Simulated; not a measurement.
**YMg6In, from a guessed structure to a relaxed one**

The structure is orthorhombic, space group Amm2 (No. 38). The conventional cell has a = 5.129 Å, b = 6.301 Å, c = 11.826 Å, α = 90.00°, β = 90.00°, γ = 90.00°. Nearest to In lie 2 Y at 3.16 Å and 10 Mg at 3.17 to 3.47 Å. Nearest to Y lie 2 In at 3.16 Å and 10 Mg at 3.20 to 3.39 Å. Mg has 10 Mg at 3.16 to 3.51 Å and 2 Y at 3.20 Å nearest. Nearest to Mg lie 10 Mg at 3.16 to 3.38 Å and 2 In at 3.17 Å. Mg has 8 Mg at 3.11 to 3.51 Å and 2 In at 3.19 Å and 2 Y at 3.24 Å nearest. Nearest to Mg lie 8 Mg at 3.12 to 3.24 Å and 2 In at 3.23 to 3.47 Å and 2 Y at 3.31 to 3.39 Å. Farther neighbours are not listed.

```yaml
method: DFT, r2SCAN, plane-wave PAW, files of the set soft_1, scalar-relativistic, no spin, cell and ions relaxed at zero pressure; PAW set soft_1
program: unnamed code
settings: cutoff 500 eV, 5×5×5 k-mesh, Fermi-Dirac occupations, smearing width 0.05 eV, PAW set soft 1
cost: 1 run, 71 s in all on 4 threads of Arm Neoverse V2, shared host (the runs of this entry)
space_group_relaxed: Amm2
conventional_cell: a = 5.129, b = 6.301, c = 11.826 Å; α = 90.0°, β = 90.0°, γ = 90.0°
volume_per_atom: 23.89 Å³ (guess 25.56)
```

YMg6In relaxes to Amm2 with a = 5.129, b = 6.301 and c = 11.826 Å. The guessed volume was 7 % too large.

[Logs are printed without paths, hosts, clocks, repeated set-up lines and the standing remarks that a program may print on its own settings, such as how far it seeks lower states.]

[Hosts, paths, dates, database ids (printed as entryN), source tags and the programs' standing remarks are cut or masked in the printed files.]
